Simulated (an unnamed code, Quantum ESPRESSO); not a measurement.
# Mode couplings of IrAu in the L10 ordering in a second program

What λ does ph.x give for IrAu in the L10 ordering, and how does it hang on the broadening? The first relaxation steps of the session are not shown, so no cell shown is the starting entry, unless a step says so.

Method: DFT PBE, scalar-relativistic, plane waves, PAW, in the first sound run; inputs show where later runs differ, in the unnamed code and Quantum ESPRESSO 7.5.

The structure was built from a prototype and need not be the compound's stable phase.

## 1. The cell after earlier relaxation steps

It takes space group P4/mmm (No. 123, tetragonal). The conventional cell has a = 2.851 Å, b = 2.851 Å, c = 3.954 Å, α = 90.00°, β = 90.00°, γ = 90.00°. Au has 8 Ir at 2.82 Å and 4 Au at 2.85 Å nearest. Ir has 8 Au at 2.82 Å and 4 Ir at 2.85 Å nearest. Farther neighbours are not listed.

## 2. Tight relaxation

Residual forces and stress shift phonon frequencies, so the cell is relaxed again, with tight thresholds and the mesh and smearing of this input. Earlier relaxation steps are not shown.

File input.yaml:

```yaml
crystal:
  lattice:
    - [2.8506384947, 0.0, 0.0]
    - [0.0, 2.8506384947, 0.0]
    - [0.0, 0.0, 3.9535332951]
  atoms:
    - { symbol: Au, position: [0.0, 0.0, 0.0] }
    - { symbol: Ir, position: [0.5, 0.5, 0.5] }
kpoints:
  mp_grid: { grid: [10, 10, 8] }
hamiltonian:
  xc: pbe
scf:
  occupations: { method: methfessel_paxton, width: 0.2 }
output:
  forces: true
  stress: true
  eigenvalues: true
relax:
  adjacent_minimum: "off"
  f_tol: 0.001
  max_steps: 60
  cell: { stress_tol: 0.01 }
```

Launch:

```bash
dft run input.yaml --threads 4 --pin off --max-ram 8192MiB --backend cpu --events-out ev --progress --plain --runs-dir out
```

Numbers of over 12 decimals in the logs are rounded to 6 here.

The log of the run:

```text
[the first part of the log is left out]
  E_hartree    = 1157.658057
  E_xc         = -495.352248
  E_vxc        = -574.507684  (∫ρ·V_xc dr)
  E_paw        = -18929.221690  (= ΣΔE_a)
  E_vpaw       = -591.946741  (= ΣTr[D̂ρ^β])
  E_aug_tail   = 0.001507  (compensation charges beyond the density's cutoff)
  E_ewald      = -5349.186807
  E_smearing   = -0.006900  (= −TS)
  E_closure    = -0.000000  (closes the sum)
  Σ components = -25083.597325   (vs F -25083.597325, Δ=0.00e0)
--- Forces (eV/Å), atoms counted from 1 ---
  atom   1  Au     0.00000000     0.00000000     0.00000000
  atom   2  Ir    -0.00000000    -0.00000000     0.00000000
  max |Σ_I F_I| component: 4.96e-28 eV/Å
--- Stress (GPa, compression-positive) ---
       -0.000386      -0.000000       0.000000
       -0.000000      -0.000386      -0.000000
        0.000000      -0.000000      -0.002531
  P = ⅓ Tr σ = -0.0011 GPa (-0.011 kbar)
--- Band table (eV; the first three rows and the last of 105) ---
  k-point 0: bands = ["-83.9280", "-69.9115", "-35.3914", "-35.2776", "-35.2776", "-26.7595", "-26.6965", "-26.6965", "11.9539", "14.9024", "15.1706", "17.5237", "17.5237", "18.4539", "18.9304", "20.1777", "22.3417", "22.3417", "22.3494", "23.6715", "30.1503", "32.4433"]
  k-point 1: bands = ["-83.9280", "-69.9115", "-35.3913", "-35.2775", "-35.2775", "-26.7611", "-26.6967", "-26.6967", "12.1569", "14.9788", "15.2345", "17.5964", "17.5964", "18.3419", "18.9516", "20.0018", "22.1105", "22.1105", "22.3139", "22.7086", "31.4767", "32.9227"]
  k-point 2: bands = ["-83.9280", "-69.9115", "-35.3910", "-35.2774", "-35.2774", "-26.7649", "-26.6970", "-26.6970", "12.7432", "15.1544", "15.4080", "17.7954", "17.7954", "18.0549", "19.0044", "19.4040", "21.1306", "21.5652", "21.5652", "22.2268", "34.2133", "34.2133"]
  k-point 104: bands = ["-83.9184", "-69.8896", "-35.3973", "-35.3973", "-35.3671", "-26.9208", "-26.9208", "-26.7214", "15.6172", "16.4553", "16.4553", "17.0983", "18.1195", "18.1195", "18.3960", "20.1688", "20.9845", "23.4769", "26.8415", "29.2054", "29.4654", "29.4654"]
--- Relaxed structure (5 steps of the walk, 4 accepted, 1 SCFs on fresh bases) ---
  F+E_penalty+E_count = -25083.59732509 eV   max|allowed force component| = 4.207e-28 eV/Å   (the final SCF, on the basis selected at the relaxed cell)
  cell:  # Å, volume = 32.1201 Å³
    - [2.851399, 0, 0.0]
    - [0, 2.851399, 0.0]
    - [0.0, 0.0, 3.950584]
  atoms:
    - { symbol: Au, position: [0, 0, 0.0] }
    - { symbol: Ir, position: [0.5, 0.5, 0.500000] }
```

Elapsed: 5.2 s, on 4 threads of Arm Neoverse V2, shared host; peak memory 0.39 GiB; 19 s of CPU time.

Little changed from the start: no atom moved by 0.005 Å and no cell edge by 0.1 %.

Numbers from this step:

```
pressure          : -0.001101 GPa
volume per atom   : 16.06 Å³
metallic on mesh  : yes
gap on the k-mesh : 0 eV
```

The largest force is now zero by symmetry and the largest stress component 0.0025 GPa.

## 3. Second program, ground state

ph.x needs a tightly converged ground state on the same k mesh; the cell is that of the step before.

This step: DFT PBE, scalar-relativistic, plane waves, GBRV ultrasoft pseudopotentials (Quantum ESPRESSO 7.5).

File pw.in:

```
 &control
    calculation='scf',
    prefix='x',
    outdir='./tmp',
    pseudo_dir='./pseudo',
    tprnfor=.true.,
    tstress=.true.,
 /
 &system
    ibrav=6,
    celldm(1)=5.38836347,
    celldm(3)=1.38548952,
    nat=2,
    ntyp=2,
    ecutwfc=45.0,
    ecutrho=360.0,
    occupations='smearing',
    smearing='mp',
    degauss=0.01469973,
    nbnd=23,
 /
 &electrons
    conv_thr=1.0d-11,
    mixing_beta=0.5,
 /
ATOMIC_SPECIES
 Au    196.9666  Au.upf
 Ir    192.2170  Ir.upf
ATOMIC_POSITIONS crystal
 Au     0.000000000   0.000000000   0.000000000
 Ir     0.500000000   0.500000000   0.500000000
K_POINTS automatic
 8 8 6 0 0 0
```

Launch:

```bash
OMP_NUM_THREADS=1 mpirun -n 4 pw.x -nk 4 -in pw.in > pw.x.log
```

The log of the run:

```text
Program PWSCF v.7.5

     This program is part of the open-source Quantum ESPRESSO suite
     for quantum simulation of materials; please cite
         "P. Giannozzi et al., J. Phys.:Condens. Matter 21 395502 (2009);
         "P. Giannozzi et al., J. Phys.:Condens. Matter 29 465901 (2017);
         "P. Giannozzi et al., J. Chem. Phys. 152 154105 (2020);
     in publications or presentations arising from this work. More details at

     G-vector sticks info
     --------------------
     sticks:   dense  smooth     PW     G-vecs:    dense   smooth      PW
     Sum         829     421    137                24985     8867    1635

     Using Slab Decomposition

     bravais-lattice index     =            6
     lattice parameter (alat)  =       5.3884  a.u.
     unit-cell volume          =     216.7574 (a.u.)^3
     number of atoms/cell      =            2
     number of atomic types    =            2
     number of electrons       =        26.00
     number of Kohn-Sham states=           23
     kinetic-energy cutoff     =      45.0000  Ry
     charge density cutoff     =     360.0000  Ry
     scf convergence threshold =      1.0E-11
     mixing beta               =       0.5000
     number of iterations used =            8  plain     mixing
     Exchange-correlation= SLA  PW   PBE  PBE
                           (   1   4   3   4   0   0   0)

     celldm(1)=   5.388363  celldm(2)=   0.000000  celldm(3)=   1.385490
     celldm(4)=   0.000000  celldm(5)=   0.000000  celldm(6)=   0.000000

     crystal axes: (cart. coord. in units of alat)
               a(1) = (   1.000000   0.000000   0.000000 )
               a(2) = (   0.000000   1.000000   0.000000 )
               a(3) = (   0.000000   0.000000   1.385490 )

     reciprocal axes: (cart. coord. in units 2 pi/alat)
               b(1) = (  1.000000  0.000000  0.000000 )
               b(2) = (  0.000000  1.000000  0.000000 )
               b(3) = (  0.000000  0.000000  0.721767 )

     PseudoPot. # 1 for Au read from file:
     ./pseudo/Au.upf
     Pseudo is Ultrasoft + core correction, Zval = 11.0
     Using radial grid of  985 points,  7 beta functions with:
                l(1) =   0
                l(2) =   0
                l(3) =   1
                l(4) =   1
                l(5) =   2
                l(6) =   2
                l(7) =   3
     Q(r) pseudized with  6 coefficients,  rinner =    1.900   1.900   1.900
                                                       1.900   1.900   1.900
                                                       1.900

     PseudoPot. # 2 for Ir read from file:
     ./pseudo/Ir.upf
     Pseudo is Ultrasoft + core correction, Zval = 15.0
     Using radial grid of  983 points,  7 beta functions with:
                l(1) =   0
                l(2) =   0
                l(3) =   1
                l(4) =   1
                l(5) =   1
                l(6) =   2
                l(7) =   2
     Q(r) pseudized with  8 coefficients,  rinner =    1.400   1.400   1.400
                                                       1.400   1.400

     atomic species   valence    mass     pseudopotential
     Au               11.00   196.96660     Au( 1.00)
     Ir               15.00   192.21700     Ir( 1.00)

     16 Sym. Ops., with inversion, found

   Cartesian axes

     site n.     atom                  positions (alat units)
         1        Au     tau(   1) = (   0.0000000   0.0000000   0.0000000  )
         2        Ir     tau(   2) = (   0.5000000   0.5000000   0.6927448  )

     number of k points=    60  Methfessel-Paxton smearing, width (Ry)=  0.0147
                       cart. coord. in units 2pi/alat
        k(    1) = (   0.0000000   0.0000000   0.0000000), wk =   0.0052083
        k(    2) = (   0.0000000   0.0000000   0.1202944), wk =   0.0104167
        k(    3) = (   0.0000000   0.0000000   0.2405889), wk =   0.0104167
        k(    4) = (   0.0000000   0.0000000  -0.3608833), wk =   0.0052083
        k(    5) = (   0.0000000   0.1250000   0.0000000), wk =   0.0208333
        k(    6) = (   0.0000000   0.1250000   0.1202944), wk =   0.0416667
        k(    7) = (   0.0000000   0.1250000   0.2405889), wk =   0.0416667
        k(    8) = (   0.0000000   0.1250000  -0.3608833), wk =   0.0208333
        k(    9) = (   0.0000000   0.2500000   0.0000000), wk =   0.0208333
        k(   10) = (   0.0000000   0.2500000   0.1202944), wk =   0.0416667
        k(   11) = (   0.0000000   0.2500000   0.2405889), wk =   0.0416667
        k(   12) = (   0.0000000   0.2500000  -0.3608833), wk =   0.0208333
        k(   13) = (   0.0000000   0.3750000   0.0000000), wk =   0.0208333
        k(   14) = (   0.0000000   0.3750000   0.1202944), wk =   0.0416667
        k(   15) = (   0.0000000   0.3750000   0.2405889), wk =   0.0416667
        k(   16) = (   0.0000000   0.3750000  -0.3608833), wk =   0.0208333
[...]
k(   53) = (   0.3750000  -0.5000000   0.0000000), wk =   0.0208333
        k(   54) = (   0.3750000  -0.5000000   0.1202944), wk =   0.0416667
        k(   55) = (   0.3750000  -0.5000000   0.2405889), wk =   0.0416667
        k(   56) = (   0.3750000  -0.5000000  -0.3608833), wk =   0.0208333
        k(   57) = (  -0.5000000  -0.5000000   0.0000000), wk =   0.0052083
        k(   58) = (  -0.5000000  -0.5000000   0.1202944), wk =   0.0104167
        k(   59) = (  -0.5000000  -0.5000000   0.2405889), wk =   0.0104167
        k(   60) = (  -0.5000000  -0.5000000  -0.3608833), wk =   0.0052083

     Dense  grid:    24985 G-vectors     FFT dimensions: (  36,  36,  45)

     Smooth grid:     8867 G-vectors     FFT dimensions: (  24,  24,  32)

     Initial potential from superposition of free atoms

     starting charge      25.4998, renormalised to      26.0000

     negative rho (up, down):  3.683E-01 0.000E+00
     Starting wfcs are   21 randomized atomic wfcs +    2 random wfcs

     Self-consistent Calculation

     iteration #  1     ecut=    45.00 Ry     beta= 0.50
     Davidson diagonalization with overlap
     ethr =  1.00E-02,  avg # of iterations =  5.0

     negative rho (up, down):  3.276E-01 0.000E+00

     total energy              =    -296.50458068 Ry
     estimated scf accuracy    <       0.75416701 Ry

     iteration #  2     ecut=    45.00 Ry     beta= 0.50
     Davidson diagonalization with overlap
     ethr =  2.90E-03,  avg # of iterations =  2.4

     negative rho (up, down):  3.328E-01 0.000E+00

     total energy              =    -296.61596923 Ry
     estimated scf accuracy    <       0.20071648 Ry

[...]
k = 0.0000 0.1250 0.1203 (  1099 PWs)   bands (ev):

   -29.8244 -29.8008 -29.7608   9.6500  12.1780  12.4704  14.3229  14.6287
    15.4627  15.6991  16.7088  17.4746  18.5600  19.1870  20.9390  27.4982
    30.1356  30.5406  30.9533  34.2389  35.0813  37.9265  38.5607

          k = 0.0000 0.1250 0.2406 (  1106 PWs)   bands (ev):

   -29.8276 -29.8008 -29.7610  10.5735  12.3608  12.7347  14.3478  14.8377
    15.3056  15.4431  15.6827  17.1649  18.1616  18.9864  19.0534  29.7703
    30.1412  32.8321  33.4428  33.8152  35.1989  37.4918  37.7589

          k = 0.0000 0.1250-0.3609 (  1110 PWs)   bands (ev):

   -29.8293 -29.8008 -29.7611  11.5106  12.1306  12.8519  14.4091  14.5575
    15.0074  15.2869  15.5919  17.3387  17.9333  18.0388  18.9372  30.1364
    31.7197  32.1891  35.1880  35.2803  35.6181  36.3099  37.3064

          k = 0.0000 0.2500 0.0000 (  1104 PWs)   bands (ev):

[...]
28.3720  30.1389  32.4170  33.9716  34.9474  37.7744  37.7971

          k = 0.0000 0.2500 0.1203 (  1106 PWs)   bands (ev):

[...]
30.1360  30.7526  32.4608  32.8195  34.9566  37.1477  38.8299

          k = 0.0000 0.2500 0.2406 (  1111 PWs)   bands (ev):

[...]
30.1329  30.4661  33.7986  34.0771  34.5980  36.5422  38.7639

          k = 0.0000 0.2500-0.3609 (  1102 PWs)   bands (ev):

[...]
28.7590  30.1405  34.2333  34.7723  35.8394  36.6718  38.1268

          k = 0.0000 0.3750 0.0000 (  1098 PWs)   bands (ev):

[...]
28.0469  30.1372  31.5608  33.8350  35.3301  36.4937  36.9556

          k = 0.0000 0.3750 0.1203 (  1108 PWs)   bands (ev):

[...]
29.6552  30.1411  31.5572  34.5421  35.3315  35.7821  36.8027

          k = 0.0000 0.3750 0.2406 (  1114 PWs)   bands (ev):

[...]
27.4123  30.1392  33.6004  33.6880  35.5887  35.6150  38.3356

          k = 0.0000 0.3750-0.3609 (  1118 PWs)   bands (ev):

[...]
25.7733  30.1391  33.2226  33.3974  36.1658  37.3394  37.5355

          k = 0.0000-0.5000 0.0000 (  1100 PWs)   bands (ev):

[...]
k = 0.0000-0.5000 0.1203 (  1108 PWs)   bands (ev):

[...]
k = 0.0000-0.5000 0.2406 (  1126 PWs)   bands (ev):

[...]
k = 0.0000-0.5000-0.3609 (  1120 PWs)   bands (ev):

[...]
k = 0.1250 0.1250 0.0000 (  1102 PWs)   bands (ev):

[...]
k = 0.1250 0.1250 0.1203 (  1107 PWs)   bands (ev):

[...]
k = 0.1250 0.1250 0.2406 (  1109 PWs)   bands (ev):

[...]
k = 0.1250 0.1250-0.3609 (  1098 PWs)   bands (ev):

[...]
k = 0.1250 0.2500 0.0000 (  1096 PWs)   bands (ev):

[...]
k = 0.1250 0.2500-0.3609 (  1098 PWs)   bands (ev):

[...]
k = 0.1250 0.3750-0.3609 (  1114 PWs)   bands (ev):

[...]
k = 0.1250-0.5000 0.0000 (  1096 PWs)   bands (ev):

[...]
k = 0.1250-0.5000 0.1203 (  1106 PWs)   bands (ev):

[...]
k = 0.1250-0.5000 0.2406 (  1114 PWs)   bands (ev):

[...]
k = 0.1250-0.5000-0.3609 (  1124 PWs)   bands (ev):

[...]
k = 0.2500 0.2500 0.1203 (  1100 PWs)   bands (ev):

[...]
k = 0.2500 0.2500 0.2406 (  1104 PWs)   bands (ev):

[...]
k = 0.2500 0.2500-0.3609 (  1096 PWs)   bands (ev):

[...]
k = 0.2500 0.3750 0.0000 (  1098 PWs)   bands (ev):

[...]
k = 0.2500 0.3750 0.1203 (  1102 PWs)   bands (ev):

[...]
k = 0.2500 0.3750 0.2406 (  1098 PWs)   bands (ev):

[...]
k = 0.2500 0.3750-0.3609 (  1106 PWs)   bands (ev):

[...]
k = 0.2500-0.5000 0.0000 (  1102 PWs)   bands (ev):

[...]
k = 0.2500-0.5000 0.1203 (  1108 PWs)   bands (ev):

[...]
k = 0.2500-0.5000 0.2406 (  1096 PWs)   bands (ev):

[...]
k = 0.2500-0.5000-0.3609 (  1104 PWs)   bands (ev):

[...]
k = 0.3750 0.3750 0.0000 (  1116 PWs)   bands (ev):

[...]
k = 0.3750 0.3750 0.1203 (  1103 PWs)   bands (ev):

[...]
k = 0.3750 0.3750 0.2406 (  1106 PWs)   bands (ev):

[...]
k = 0.3750 0.3750-0.3609 (  1106 PWs)   bands (ev):

[...]
k = 0.3750-0.5000 0.0000 (  1102 PWs)   bands (ev):

[...]
27.7831  29.6114  30.1152  30.1406  30.6186  30.6881  38.3347

          k = 0.3750-0.5000 0.1203 (  1106 PWs)   bands (ev):

[...]
27.0824  29.5122  29.7051  30.1423  31.0117  31.5979  38.4285

          k = 0.3750-0.5000 0.2406 (  1108 PWs)   bands (ev):

[...]
25.8624  28.9443  29.4756  30.1424  31.3289  31.6760  38.7938

          k = 0.3750-0.5000-0.3609 (  1100 PWs)   bands (ev):

[...]
25.1638  28.4540  29.5911  30.1447  30.7757  31.7221  38.8545

          k =-0.5000-0.5000 0.0000 (  1120 PWs)   bands (ev):

   -29.9860 -29.9860 -29.7791  11.5928  12.0924  12.2027  12.2027  17.0629
    17.5591  19.0363  19.0363  19.1841  20.2470  20.2470  20.3960  26.0426
    27.1212  29.2302  29.7970  29.7970  30.1406  30.5052  37.9519

          k =-0.5000-0.5000 0.1203 (  1120 PWs)   bands (ev):

   -29.9863 -29.9863 -29.7804  11.7985  12.3930  12.3930  12.3932  17.0636
    17.2034  17.5242  17.5242  18.9187  20.3971  21.9934  21.9934  25.1900
    26.8720  29.4509  29.4509  29.8379  30.0035  30.1410  38.7961

          k =-0.5000-0.5000 0.2406 (  1092 PWs)   bands (ev):

   -29.9868 -29.9868 -29.7830  12.2714  12.9195  12.9195  13.2269  15.8996
    15.8996  16.2153  17.0651  18.2973  20.3995  24.1469  24.3124  24.3124
    26.4146  28.3506  28.3506  29.3754  30.1406  30.3990  38.8929

          k =-0.5000-0.5000-0.3609 (  1112 PWs)   bands (ev):

   -29.9870 -29.9870 -29.7843  12.5521  13.3842  13.3842  14.0476  15.0588
    15.0588  15.2969  17.0657  17.9293  20.4006  23.7815  26.2144  26.4429
    26.4429  26.6381  26.6381  29.1548  30.1405  30.5417  38.8913

     the Fermi energy is    18.8264 ev

!    total energy              =    -296.69154551 Ry
     estimated scf accuracy    <          3.6E-13 Ry
     smearing contrib. (-TS)   =      -0.00011780 Ry
     internal energy E=F+TS    =    -296.69142771 Ry

     The total energy is F=E-TS. E is the sum of the following terms:
     one-electron contribution =      -6.65516704 Ry
     hartree contribution      =      29.72782900 Ry
     xc contribution           =    -112.58410989 Ry
     ewald contribution        =    -207.17997979 Ry

     convergence has been achieved in  12 iterations

     negative rho (up, down):  3.248E-01 0.000E+00

     Forces acting on atoms (cartesian axes, Ry/au):

     atom    1 type  1   force =     0.00000000    0.00000000    0.00000000
     atom    2 type  2   force =     0.00000000    0.00000000    0.00000000

     Total force =     0.000000     Total SCF correction =     0.000000

     Computing stress (Cartesian axis) and pressure

     negative rho (up, down):  3.248E-01 0.000E+00
          total   stress  (Ry/bohr**3)                   (kbar)     P=       -3.96
   0.00000455   0.00000000   0.00000000            0.67        0.00        0.00
   0.00000000   0.00000455   0.00000000            0.00        0.67        0.00
   0.00000000   0.00000000  -0.00008990            0.00        0.00      -13.23

     Writing all to output data dir ./tmp/x.save/ :
     XML data file, charge density, pseudopotentials, collected wavefunctions

   JOB DONE.
```

This step gave:

- pressure: -0.3963 GPa

With these potentials, mesh and smearing the cell is at -0.40 GPa.

(Continued in part 2 of 6.)

[Logs are printed without paths, hosts, clocks, repeated set-up lines and the standing remarks that a program may print on its own settings, such as how far it seeks lower states.]

[Hosts, paths, dates, database ids (printed as entryN), source tags and the programs' standing remarks are cut or masked in the printed files.]
